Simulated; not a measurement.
# Settings and their price: random alloy of the diamond Si-C (dilute carbon) line, x = 0.0781 (64 atoms)

The cell holds 64 atoms: 59 Si and 5 C. Its edges and angles: a = 10.642 Å, b = 10.642 Å, c = 10.642 Å, α = 90.0°, β = 90.0°, γ = 90.0°. It derives from Si (diamond Si-C (dilute carbon)) and C, repeated 2×2×2. Diamond Si-C (dilute carbon): 64 atoms, 5 of 64 Si sites given to C at random, cell and internal coordinates interpolated linearly between the end members (Vegard's rule); not relaxed, displaced by a Gaussian of 0.02 Å. Lattice constants are starting values near those of PBE.

Geometry: as built.

Reference run: Kohn-Sham DFT, PBE, PAW (set soft_2), plane waves, cutoff 420 eV, Γ point, fermi-dirac smearing of 0.05 eV.

- r.m.s. force component: 0.9256 eV/Å
- pressure: 3.212 GPa
- gap (highest filled to lowest empty level): 0.3034 eV
- SCF cycles: 7
- time: 6.1 s on 4 threads of INTEL XEON PLATINUM 8581C at 2.10GHz (Emerald Rapids), shared host

Q: Estimate how much each variant changes the results, and its time and memory.
- functional HSE06
- functional r2SCAN (500 eV)
- functional LDA
- functional HSE06, support functions
- functional PBE0
- functional PBEsol
- functional B3LYP
- basis.xc_grid = 1

Differences are against the plane-wave reference (Kohn-Sham DFT, PBE, PAW (set soft_2), plane waves), whose r.m.s. force component is 0.926 eV/Å. Energies are set beside the reference only for runs with its functional, potentials and electron count. Times are for 4 threads of INTEL XEON PLATINUM 8581C at 2.10GHz (Emerald Rapids), shared host. The reference's time includes grids, which some other runs skip.

```
                                run  Δ force, r.m.s. (meV/Å)  share of r.m.s. force (%)  Δ energy (meV/atom)  Δ pressure (GPa)  Δ gap (eV)  cycles   time  host memory (GiB)
                          reference                        -                          -                    -                 -           -       7  6.1 s                1.1
                   functional HSE06                     73.1                       7.89                    -             -1.77       0.609      28   78 s                2.5
         functional r2SCAN (500 eV)                     29.8                       3.22                    -             -1.32       0.148       9   17 s                2.9
                     functional LDA                     25.7                       2.78                    -             -3.93           -       7  4.5 s                1.0
functional HSE06, support functions                     73.0                       7.89                    -             -1.77       0.610      13  6 min                6.7
                    functional PBE0                     77.4                       8.36                    -             -1.95        1.30      25   80 s                2.4
                  functional PBEsol                     15.5                       1.68                    -             -2.06           -       7  4.9 s                1.1
                   functional B3LYP                     48.1                       5.20                    -             0.647        1.27      24   78 s                2.4
                  basis.xc_grid = 1                    0.488                     0.0528              -0.0636           -0.0018           0       7  4.6 s                1.1
```

Among the changes of functional, dispersion, potentials or spin set against this reference that can be judged, functional PBE0 moves the forces most, by 77 meV/Å r.m.s. (8.4 %). Left aside, for changing more than the model or being in doubt: functional HSE06, support functions (73 meV/Å). The setting basis.xc_grid = 1 changes forces by 0.49 meV/Å r.m.s. The gap changes by +0.61 eV with HSE06. 

[Logs are printed without paths, hosts, clocks, repeated set-up lines and the standing remarks that a program may print on its own settings, such as how far it seeks lower states.]

[Hosts, paths, dates, database ids (printed as entryN), source tags and the programs' standing remarks are cut or masked in the printed files.]
